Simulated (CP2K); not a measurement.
# Near-edge X-ray absorption of formic acid dimer by TDDFT

Where do the core excitations of formic acid dimer lie (O K and C K edges), and which settings decide that?

Main program and level: CP2K 2026.2; linear-response TDDFT with core-valence separation, all-electron GAPW.

Report form: the programs' logs are mostly left out.

### 1. Set-up

Bond lengths: O1–C2 1.342 Å, C2–O3 1.221 Å, O4–C5 1.342 Å, C5–O6 1.221 Å, O1–H7 0.993 Å, C2–H8 1.100 Å, O4–H9 0.993 Å, C5–H10 1.100 Å. Angles: O1–C2–O3 122.9°, O1–C2–H8 111.1°, O3–C2–H8 126.0°, C2–O1–H7 107.1°, O4–C5–O6 122.9°, O4–C5–H10 111.1°, O6–C5–H10 126.0°, C5–O4–H9 107.1°.

### 2. Geometry

The start structure is a rough guess, built from the bonding pattern.

run.inp reads:

```
&GLOBAL
  PROJECT mol
  RUN_TYPE GEO_OPT
  PRINT_LEVEL LOW
  PREFERRED_DIAG_LIBRARY SCALAPACK
&END GLOBAL
&MOTION
  &GEO_OPT
    OPTIMIZER BFGS
    MAX_ITER 160
    MAX_FORCE 1.0E-3
    RMS_FORCE 6.0E-4
    MAX_DR 2.0E-2
    RMS_DR 1.0E-2
  &END GEO_OPT
&END MOTION
&FORCE_EVAL
  &DFT
    BASIS_SET_FILE_NAME BASIS_MOLOPT_UZH
    POTENTIAL_FILE_NAME POTENTIAL_UZH
    CHARGE 0
    &MGRID
      CUTOFF 320
      REL_CUTOFF 40
    &END MGRID
    &SCF
      EPS_SCF 1.0E-6
      MAX_SCF 60
    &END SCF
    &XC
      &XC_FUNCTIONAL PBE
      &END XC_FUNCTIONAL
    &END XC
  &END DFT
  &SUBSYS
    &CELL
      ABC 11 11 11
      PERIODIC XYZ
    &END CELL
    &TOPOLOGY
      &CENTER_COORDINATES
      &END CENTER_COORDINATES
    &END TOPOLOGY
    &COORD
      O     1.835400    0.252500   -0.650400
      C     1.350900   -0.975500   -0.889400
      O     0.227600   -1.321600   -0.559100
      O    -1.835400   -0.252500    0.650400
      C    -1.350900    0.975500    0.889400
      O    -0.227600    1.321600    0.559100
      H     1.122000    0.761500   -0.182900
      H     2.092900   -1.599500   -1.409100
      H    -1.122000   -0.761500    0.182900
      H    -2.092900    1.599500    1.409100
    &END COORD
    &KIND O
      BASIS_SET TZV2P-MOLOPT-PBE-GTH-q6
      POTENTIAL GTH-PBE-q6
    &END KIND
    &KIND C
      BASIS_SET TZV2P-MOLOPT-PBE-GTH-q4
      POTENTIAL GTH-PBE-q4
    &END KIND
    &KIND H
      BASIS_SET TZV2P-MOLOPT-PBE-GTH-q1
      POTENTIAL GTH-PBE-q1
    &END KIND
  &END SUBSYS
&END FORCE_EVAL
```

Run with:

```
OMP_NUM_THREADS=2 cp2k.psmp -i run.inp -o run.out
```

Run time: 2.1 min. Hardware: 2 threads of Arm Neoverse V2, shared host; peak memory 0.75 GiB.

The optimisation converged. Bond lengths (Å): O1–C2 1.323, C2–O3 1.235, O4–C5 1.323, C5–O6 1.235, O–H 1.022, C–H 1.104.

### 3. O K edge, PBEh(45%), aug-cc-pVDZ

These atoms are excited: O1 (bonded to C and H, gives 1 H bond), O3 (bonded to C, takes 1 H bond), O4 (bonded to C and H, gives 1 H bond) and O6 (bonded to C, takes 1 H bond).

run.inp reads:

```
&GLOBAL
  PROJECT mol
  RUN_TYPE ENERGY
  PRINT_LEVEL LOW
  PREFERRED_DIAG_LIBRARY SCALAPACK
&END GLOBAL
&FORCE_EVAL
  &DFT
    BASIS_SET_FILE_NAME EMSL_BASIS_SETS
    POTENTIAL_FILE_NAME POTENTIAL
    AUTO_BASIS RI_XAS MEDIUM
    CHARGE 0
    &MGRID
      CUTOFF 300
      REL_CUTOFF 50
      NGRIDS 5
    &END MGRID
    &QS
      METHOD GAPW
    &END QS
    &POISSON
      PERIODIC NONE
      PSOLVER WAVELET
    &END POISSON
    &SCF
      SCF_GUESS ATOMIC
      EPS_SCF 1.0E-07
      MAX_SCF 60
    &END SCF
    &XC
      &XC_FUNCTIONAL
        &HYB_GGA_XC_PBEH
          _BETA 0.45
        &END HYB_GGA_XC_PBEH
      &END XC_FUNCTIONAL
      &HF
        FRACTION 0.45
        &MEMORY
          MAX_MEMORY 4800
        &END MEMORY
      &END HF
    &END XC
    &XAS_TDP
      &DONOR_STATES
        DEFINE_EXCITED BY_INDEX
        ATOM_LIST 1 3 4 6
        STATE_TYPES 1s 1s 1s 1s
        N_SEARCH 6
        LOCALIZE
      &END DONOR_STATES
      TAMM_DANCOFF T
      N_EXCITED 24
      GRID O 150 200
      &KERNEL
        RI_REGION 3
        &XC_FUNCTIONAL
          &HYB_GGA_XC_PBEH
            _BETA 0.45
          &END HYB_GGA_XC_PBEH
        &END XC_FUNCTIONAL
        &EXACT_EXCHANGE
          FRACTION 0.45
        &END EXACT_EXCHANGE
      &END KERNEL
    &END XAS_TDP
    &LOCALIZE
    &END LOCALIZE
  &END DFT
  &SUBSYS
    &CELL
      ABC 13 13 13
      PERIODIC NONE
    &END CELL
    &TOPOLOGY
      &CENTER_COORDINATES
      &END CENTER_COORDINATES
    &END TOPOLOGY
    &COORD
      O     1.738131    0.276981   -0.639141
      C     1.365440   -0.964144   -0.907550
      O     0.271775   -1.471355   -0.640973
      O    -1.738131   -0.276981    0.639141
      C    -1.365440    0.964144    0.907550
      O    -0.271775    1.471355    0.640973
      H     0.974084    0.746046   -0.149221
      H     2.160163   -1.533895   -1.419628
      H    -0.974084   -0.746046    0.149221
      H    -2.160163    1.533895    1.419628
    &END COORD
    &KIND O
      BASIS_SET aug-cc-pVDZ
      POTENTIAL ALL
    &END KIND
    &KIND C
      BASIS_SET aug-cc-pVDZ
      POTENTIAL ALL
    &END KIND
    &KIND H
      BASIS_SET aug-cc-pVDZ
      POTENTIAL ALL
    &END KIND
  &END SUBSYS
&END FORCE_EVAL
```

The job ended after 61 s (2 threads; peak memory 1.7 GiB).

174 basis functions. The leading line of an atom is its first one with 35 % of the strongest within 2.5 eV of its lowest line over the strength cut. The first lines with a strength over 0.0015, states within 0.01 eV together:

| atom | energy (eV) | states | strength, one atom |
| --- | --- | --- | --- |
| O1 (bonded to C and H, gives 1 H bond) | 529.85 | 1 | 0.0217 |
|  | 532.89 | 1 | 0.0017 |
|  | 533.46 | 1 | 0.0032 |
|  | 534.24 | 2 | 0.0044 |
|  | 534.80 | 1 | 0.0256 |
|  | 535.12 | 1 | 0.0049 |
|  | 535.29 | 1 | 0.0079 |
| O3 (bonded to C, takes 1 H bond) | 527.81 | 1 | 0.0359 |
|  | 533.07 | 1 | 0.0026 |
|  | 533.25 | 1 | 0.0015 |
|  | 533.98 | 1 | 0.0053 |
|  | 534.34 | 1 | 0.0029 |
|  | 534.68 | 1 | 0.0043 |
|  | 535.61 | 1 | 0.0054 |
| O4 (bonded to C and H, gives 1 H bond) | 529.85 | 1 | 0.0217 |
|  | 532.89 | 1 | 0.0017 |
|  | 533.46 | 1 | 0.0032 |
|  | 534.24 | 2 | 0.0043 |
|  | 534.80 | 1 | 0.0256 |
|  | 535.12 | 1 | 0.0049 |
|  | 535.29 | 1 | 0.0079 |
| O6 (bonded to C, takes 1 H bond) | 527.81 | 1 | 0.0359 |
|  | 533.07 | 1 | 0.0026 |
|  | 533.25 | 1 | 0.0015 |
|  | 533.98 | 1 | 0.0053 |
|  | 534.34 | 1 | 0.0029 |
|  | 534.68 | 1 | 0.0043 |
|  | 535.61 | 1 | 0.0054 |

On this uncorrected scale the thresholds (GW2X ionisation energy less its shift, from the run below) lie at O1 534.6, O3 533.7, O4 534.6 and O6 533.7 eV; lines above them are discretised continuum.

Broadened with Gaussians of full width 0.5 eV, alike atoms added (oscillator strength per eV; rows of zeros left out):

| E (eV) | sum | O1 | O3 | O4 |
| --- | --- | --- | --- | --- |
| 527.25 | 0.004 | 0.000 | 0.002 | 0.000 |
| 527.50 | 0.048 | 0.000 | 0.024 | 0.000 |
| 527.75 | 0.130 | 0.000 | 0.065 | 0.000 |
| 528.00 | 0.089 | 0.000 | 0.044 | 0.000 |
| 528.25 | 0.015 | 0.000 | 0.008 | 0.000 |
| 528.50 | 0.001 | 0.000 | 0.000 | 0.000 |
| 529.25 | 0.002 | 0.001 | 0.000 | 0.001 |
| 529.50 | 0.022 | 0.011 | 0.000 | 0.011 |
| 529.75 | 0.073 | 0.037 | 0.000 | 0.037 |
| 530.00 | 0.063 | 0.031 | 0.000 | 0.031 |
| 530.25 | 0.014 | 0.007 | 0.000 | 0.007 |
| 530.50 | 0.001 | 0.000 | 0.000 | 0.000 |
| 531.75 | 0.002 | 0.000 | 0.001 | 0.000 |
| 532.00 | 0.004 | 0.000 | 0.002 | 0.000 |
| 532.25 | 0.002 | 0.000 | 0.001 | 0.000 |
| 532.50 | 0.004 | 0.001 | 0.001 | 0.001 |
| 532.75 | 0.012 | 0.003 | 0.003 | 0.003 |
| 533.00 | 0.023 | 0.004 | 0.007 | 0.004 |
| 533.25 | 0.026 | 0.005 | 0.008 | 0.005 |
| 533.50 | 0.020 | 0.006 | 0.004 | 0.006 |
| 533.75 | 0.019 | 0.003 | 0.006 | 0.003 |
| 534.00 | 0.035 | 0.006 | 0.012 | 0.006 |
| 534.25 | 0.043 | 0.010 | 0.011 | 0.010 |
| 534.50 | 0.064 | 0.021 | 0.011 | 0.021 |
| 534.75 | 0.117 | 0.049 | 0.009 | 0.049 |
| 535.00 | 0.097 | 0.045 | 0.004 | 0.045 |
| 535.25 | 0.066 | 0.028 | 0.005 | 0.028 |
| 535.50 | 0.056 | 0.013 | 0.015 | 0.013 |
| 535.75 | 0.047 | 0.009 | 0.015 | 0.009 |
| 536.00 | 0.046 | 0.018 | 0.005 | 0.018 |
| 536.25 | 0.068 | 0.020 | 0.014 | 0.020 |
| 536.50 | 0.131 | 0.027 | 0.039 | 0.027 |
| 536.75 | 0.143 | 0.030 | 0.042 | 0.030 |
| 537.00 | 0.062 | 0.013 | 0.018 | 0.013 |
| 537.25 | 0.027 | 0.006 | 0.008 | 0.006 |
| 537.50 | 0.050 | 0.011 | 0.014 | 0.011 |
| 537.75 | 0.065 | 0.015 | 0.018 | 0.015 |
| 538.00 | 0.073 | 0.023 | 0.013 | 0.023 |

### 4. GW2X correction, O K edge

Changed: GW2X switched on. The orbitals of the earlier run with this functional and basis are copied in, so most of the SCF is skipped.

run.inp, as its differences from that of step 3:

```diff
@@ -25,3 +25,3 @@
     &SCF
-      SCF_GUESS ATOMIC
+      SCF_GUESS RESTART
       EPS_SCF 1.0E-07
@@ -64,2 +64,4 @@
       &END KERNEL
+      &GW2X
+      &END GW2X
     &END XAS_TDP
```

Elapsed: 28 s, on 2 threads; peak memory 1.8 GiB.

The closing ENERGY line (-377.587 Ha) differs from the SCF total energy (-379.205 Ha); it is printed after the GW2X step and isn't used here.

Against PBEh(45%) in aug-cc-pVDZ, the leading lines move by +5.19 eV (O1, to 535.04), +4.80 eV (O3, to 532.61), +5.19 eV (O4, to 535.04) and +4.80 eV (O6, to 532.61).

| atom | GW2X shift (eV) | core ionisation energy (eV) | leading line (eV) | term value (eV) |
| --- | --- | --- | --- | --- |
| O1 | 5.20 | 539.84 | 535.04 | 4.80 |
| O3 | 4.81 | 538.52 | 532.61 | 5.91 |
| O4 | 5.20 | 539.84 | 535.04 | 4.80 |
| O6 | 4.81 | 538.52 | 532.61 | 5.91 |

### 5. C K edge, PBEh(45%), aug-cc-pVDZ

These atoms are excited: C2 (bonded to 2 O and H) and C5 (bonded to 2 O and H).

run.inp, as its differences from that of step 4:

```diff
@@ -45,4 +45,4 @@
         DEFINE_EXCITED BY_INDEX
-        ATOM_LIST 1 3 4 6
-        STATE_TYPES 1s 1s 1s 1s
+        ATOM_LIST 2 5
+        STATE_TYPES 1s 1s
         N_SEARCH 6
@@ -52,3 +52,3 @@
       N_EXCITED 24
-      GRID O 150 200
+      GRID C 150 200
       &KERNEL
@@ -64,4 +64,2 @@
       &END KERNEL
-      &GW2X
-      &END GW2X
     &END XAS_TDP
```

Elapsed: 19 s, on 2 threads; peak memory 1.7 GiB.

174 basis functions. The leading line of an atom is its first one with 35 % of the strongest within 2.5 eV of its lowest line over the strength cut. The first lines with a strength over 0.0015, states within 0.01 eV together:

| atom | energy (eV) | states | strength, one atom |
| --- | --- | --- | --- |
| C2 (bonded to 2 O and H) | 283.23 | 1 | 0.0782 |
|  | 288.24 | 1 | 0.0192 |
|  | 289.78 | 1 | 0.0045 |
|  | 289.83 | 1 | 0.0041 |
|  | 290.99 | 1 | 0.0028 |
|  | 291.19 | 1 | 0.0118 |
|  | 291.21 | 1 | 0.0020 |
| C5 (bonded to 2 O and H) | 283.23 | 1 | 0.0782 |
|  | 288.24 | 1 | 0.0192 |
|  | 289.78 | 1 | 0.0045 |
|  | 289.83 | 1 | 0.0041 |
|  | 290.99 | 1 | 0.0028 |
|  | 291.19 | 1 | 0.0118 |
|  | 291.21 | 1 | 0.0020 |

On this uncorrected scale the thresholds (GW2X ionisation energy less its shift, from the run below) lie at C2 290.5 and C5 290.5 eV; lines above them are discretised continuum.

Broadened with Gaussians of full width 0.5 eV, alike atoms added (oscillator strength per eV; rows of zeros left out):

| E (eV) | sum | C2 | C5 |
| --- | --- | --- | --- |
| 282.50 | 0.001 | 0.000 | 0.000 |
| 282.75 | 0.023 | 0.012 | 0.012 |
| 283.00 | 0.164 | 0.082 | 0.082 |
| 283.25 | 0.291 | 0.145 | 0.145 |
| 283.50 | 0.132 | 0.066 | 0.066 |
| 283.75 | 0.015 | 0.008 | 0.008 |
| 287.75 | 0.005 | 0.003 | 0.003 |
| 288.00 | 0.038 | 0.019 | 0.019 |
| 288.25 | 0.072 | 0.036 | 0.036 |
| 288.50 | 0.034 | 0.017 | 0.017 |
| 288.75 | 0.005 | 0.002 | 0.002 |
| 289.00 | 0.003 | 0.001 | 0.001 |
| 289.25 | 0.004 | 0.002 | 0.002 |
| 289.50 | 0.012 | 0.006 | 0.006 |
| 289.75 | 0.031 | 0.016 | 0.016 |
| 290.00 | 0.021 | 0.011 | 0.011 |
| 290.25 | 0.004 | 0.002 | 0.002 |
| 290.50 | 0.001 | 0.001 | 0.001 |
| 290.75 | 0.012 | 0.006 | 0.006 |
| 291.00 | 0.047 | 0.023 | 0.023 |
| 291.25 | 0.070 | 0.035 | 0.035 |
| 291.50 | 0.056 | 0.028 | 0.028 |
| 291.75 | 0.037 | 0.018 | 0.018 |
| 292.00 | 0.031 | 0.016 | 0.016 |
| 292.25 | 0.070 | 0.035 | 0.035 |
| 292.50 | 0.062 | 0.031 | 0.031 |
| 292.75 | 0.028 | 0.014 | 0.014 |
| 293.00 | 0.026 | 0.013 | 0.013 |
| 293.25 | 0.016 | 0.008 | 0.008 |
| 293.50 | 0.025 | 0.013 | 0.013 |
| 293.75 | 0.038 | 0.019 | 0.019 |
| 294.00 | 0.021 | 0.010 | 0.010 |
| 294.25 | 0.020 | 0.010 | 0.010 |
| 294.50 | 0.026 | 0.013 | 0.013 |
| 294.75 | 0.017 | 0.008 | 0.008 |

### 6. GW2X correction, C K edge

Changed: GW2X switched on. The orbitals of the earlier run with this functional and basis are copied in, so most of the SCF is skipped.

run.inp, as its differences from that of step 5:

```diff
@@ -64,2 +64,4 @@
       &END KERNEL
+      &GW2X
+      &END GW2X
     &END XAS_TDP
```

The job ended after 20 s (2 threads; peak memory 1.7 GiB).

The closing ENERGY line (-377.587 Ha) differs from the SCF total energy (-379.205 Ha); it is printed after the GW2X step and isn't used here.

Against PBEh(45%) in aug-cc-pVDZ, the leading lines move by +7.23 eV (C2, to 290.46) and +7.23 eV (C5, to 290.46).

| atom | GW2X shift (eV) | core ionisation energy (eV) | leading line (eV) | term value (eV) |
| --- | --- | --- | --- | --- |
| C2 | 7.23 | 297.68 | 290.46 | 7.22 |
| C5 | 7.23 | 297.68 | 290.46 | 7.22 |

### 7. Another functional, O K edge

Changed: functional from PBEh(45%) to PBEh(60%).

run.inp, as its differences from that of step 3:

```diff
@@ -32,3 +32,3 @@
         &HYB_GGA_XC_PBEH
-          _BETA 0.45
+          _BETA 0.60
         &END HYB_GGA_XC_PBEH
@@ -36,3 +36,3 @@
       &HF
-        FRACTION 0.45
+        FRACTION 0.6
         &MEMORY
@@ -57,3 +57,3 @@
           &HYB_GGA_XC_PBEH
-            _BETA 0.45
+            _BETA 0.60
           &END HYB_GGA_XC_PBEH
@@ -61,3 +61,3 @@
         &EXACT_EXCHANGE
-          FRACTION 0.45
+          FRACTION 0.6
         &END EXACT_EXCHANGE
```

It took 61 s on 2 threads; peak memory 1.7 GiB; 1.8 min of CPU time.

Against PBEh(45%) in aug-cc-pVDZ, the leading lines move by +6.31 eV (O1, to 536.16), +5.82 eV (O3, to 533.63), +6.31 eV (O4, to 536.16) and +5.82 eV (O6, to 533.63); the strength of O1's goes from 0.0217 to 0.0253. The next line of O1 over the strength cut lies 3.33 eV higher, against 3.04.

### 8. Another basis, O K edge

Changed: basis from aug-cc-pVDZ to pc-1.

run.inp, as its differences from that of step 3:

```diff
@@ -90,3 +90,3 @@
     &KIND O
-      BASIS_SET aug-cc-pVDZ
+      BASIS_SET pc-1
       POTENTIAL ALL
@@ -94,3 +94,3 @@
     &KIND C
-      BASIS_SET aug-cc-pVDZ
+      BASIS_SET pc-1
       POTENTIAL ALL
@@ -98,3 +98,3 @@
     &KIND H
-      BASIS_SET aug-cc-pVDZ
+      BASIS_SET pc-1
       POTENTIAL ALL
```

Wall time 38 s (2 threads); peak memory 1.2 GiB; 61 s of CPU time.

Against PBEh(45%) in aug-cc-pVDZ, the leading lines move by -0.60 eV (O1, to 529.25), -0.65 eV (O3, to 527.16), -0.60 eV (O4, to 529.25) and -0.65 eV (O6, to 527.16); the strength of O1's goes from 0.0217 to 0.0231. The next line of O1 over the strength cut lies 4.08 eV higher, against 3.04.

| atom | energy (eV) | states | strength, one atom |
| --- | --- | --- | --- |
| O1 (bonded to C and H, gives 1 H bond) | 529.25 | 1 | 0.0231 |
|  | 533.33 | 1 | 0.0171 |
|  | 533.86 | 1 | 0.0132 |
|  | 535.38 | 1 | 0.0217 |
| O3 (bonded to C, takes 1 H bond) | 527.16 | 1 | 0.0380 |
|  | 533.08 | 1 | 0.0045 |
|  | 533.14 | 1 | 0.0071 |
|  | 534.83 | 1 | 0.0050 |
| O4 (bonded to C and H, gives 1 H bond) | 529.25 | 1 | 0.0231 |
|  | 533.33 | 1 | 0.0171 |
|  | 533.86 | 1 | 0.0132 |
|  | 535.38 | 1 | 0.0217 |
| O6 (bonded to C, takes 1 H bond) | 527.16 | 1 | 0.0380 |
|  | 533.08 | 1 | 0.0045 |
|  | 533.14 | 1 | 0.0071 |
|  | 534.83 | 1 | 0.0050 |

### 9. Another functional, C K edge

Changed: functional from PBEh(45%) to PBE.

run.inp, as its differences from that of step 5:

```diff
@@ -25,3 +25,3 @@
     &SCF
-      SCF_GUESS RESTART
+      SCF_GUESS ATOMIC
       EPS_SCF 1.0E-07
@@ -31,12 +31,5 @@
       &XC_FUNCTIONAL
-        &HYB_GGA_XC_PBEH
-          _BETA 0.45
-        &END HYB_GGA_XC_PBEH
+        &PBE
+        &END PBE
       &END XC_FUNCTIONAL
-      &HF
-        FRACTION 0.45
-        &MEMORY
-          MAX_MEMORY 4800
-        &END MEMORY
-      &END HF
     &END XC
@@ -56,9 +49,5 @@
         &XC_FUNCTIONAL
-          &HYB_GGA_XC_PBEH
-            _BETA 0.45
-          &END HYB_GGA_XC_PBEH
+          &PBE
+          &END PBE
         &END XC_FUNCTIONAL
-        &EXACT_EXCHANGE
-          FRACTION 0.45
-        &END EXACT_EXCHANGE
       &END KERNEL
```

The job ended after 39 s (2 threads; peak memory 1.1 GiB).

For C2 and C5 the rule picks another line of the list in the two runs, so no shift is given.

### 10. Another basis, C K edge

Changed: basis from aug-cc-pVDZ to pc-1. The orbitals of the earlier run with this functional and basis are copied in, so most of the SCF is skipped.

run.inp, as its differences from that of step 5:

```diff
@@ -90,3 +90,3 @@
     &KIND O
-      BASIS_SET aug-cc-pVDZ
+      BASIS_SET pc-1
       POTENTIAL ALL
@@ -94,3 +94,3 @@
     &KIND C
-      BASIS_SET aug-cc-pVDZ
+      BASIS_SET pc-1
       POTENTIAL ALL
@@ -98,3 +98,3 @@
     &KIND H
-      BASIS_SET aug-cc-pVDZ
+      BASIS_SET pc-1
       POTENTIAL ALL
```

Run time: 8.8 s. Hardware: 2 threads; peak memory 1.2 GiB; 14 s of CPU time.

Against PBEh(45%) in aug-cc-pVDZ, the leading lines move by -0.17 eV (C2, to 283.06) and -0.17 eV (C5, to 283.06); the strength of C2's goes from 0.0782 to 0.0850. The next line of C2 over the strength cut lies 5.59 eV higher, against 5.01.

| atom | energy (eV) | states | strength, one atom |
| --- | --- | --- | --- |
| C2 (bonded to 2 O and H) | 283.06 | 1 | 0.0850 |
|  | 288.65 | 1 | 0.0300 |
|  | 290.77 | 1 | 0.0165 |
|  | 291.45 | 1 | 0.0182 |
| C5 (bonded to 2 O and H) | 283.06 | 1 | 0.0850 |
|  | 288.65 | 1 | 0.0300 |
|  | 290.77 | 1 | 0.0165 |
|  | 291.45 | 1 | 0.0182 |

### 11. The O K edge level by level

| level | exact exchange (%) | O1 (eV) | O3 (eV) | O4 (eV) | O6 (eV) |
| --- | --- | --- | --- | --- | --- |
| PBEh(45%) | 45 | 529.85 | 527.81 | 529.85 | 527.81 |
| PBEh(60%) | 60 | 536.16 | 533.63 | 536.16 | 533.63 |
| PBEh(45%) + GW2X | 45 | 535.04 | 532.61 | 535.04 | 532.61 |

Leading lines.

### 12. The C K edge level by level

| level | exact exchange (%) | C2 (eV) | C5 (eV) |
| --- | --- | --- | --- |
| PBE | 0 | 271.94* | 271.94* |
| PBEh(45%) | 45 | 283.23 | 283.23 |
| PBEh(45%) + GW2X | 45 | 290.46 | 290.46 |

Leading lines; a star marks one with a weaker line over the strength cut below it.

### 13. Results

| Item | Value |
| --- | --- |
| O 1s ionisation energy, PBEh(45%) + GW2X | O1 539.84, O3 538.52, O4 539.84 and O6 538.52 eV |
| C 1s ionisation energy, PBEh(45%) + GW2X | C2 297.68 and C5 297.68 eV |
| O K edge, leading lines, PBEh(45%) + GW2X | O1 535.04 eV, O3 532.61 eV, O4 535.04 eV and O6 532.61 eV |
| C K edge, leading lines, PBEh(45%) + GW2X | C2 290.46 eV and C5 290.46 eV |

At the O K edge the leading line of O1 moves from 529.9 eV (PBEh(45%)) to 536.2 eV (PBEh(60%)); with GW2X it lies at 535.0 eV (PBEh(45%)). At PBEh(45%) + GW2X the leading lines run from O3 (bonded to C, takes 1 H bond) to O4 (bonded to C and H, gives 1 H bond) over 2.43 eV. At PBEh(45%) + GW2X the leading lines run from C2 (bonded to 2 O and H) to C5 (bonded to 2 O and H) over 0.00 eV. Lines are vertical, at one geometry, with no vibrational structure. GW2X ionisation energies and lines can be off by 1 to 2 eV either way, and a good line position may hide errors that cancel. These values hold no scalar relativity, about 0.4 eV for O 1s. Rydberg lines, and the discretised continuum above threshold, depend on the basis and the box. This is one low-energy arrangement of the cluster, relaxed without a dispersion correction; others exist.

[Logs are printed without paths, hosts, clocks, repeated set-up lines and the standing remarks that a program may print on its own settings, such as how far it seeks lower states.]

[Hosts, paths, dates, database ids (printed as entryN), source tags and the programs' standing remarks are cut or masked in the printed files.]
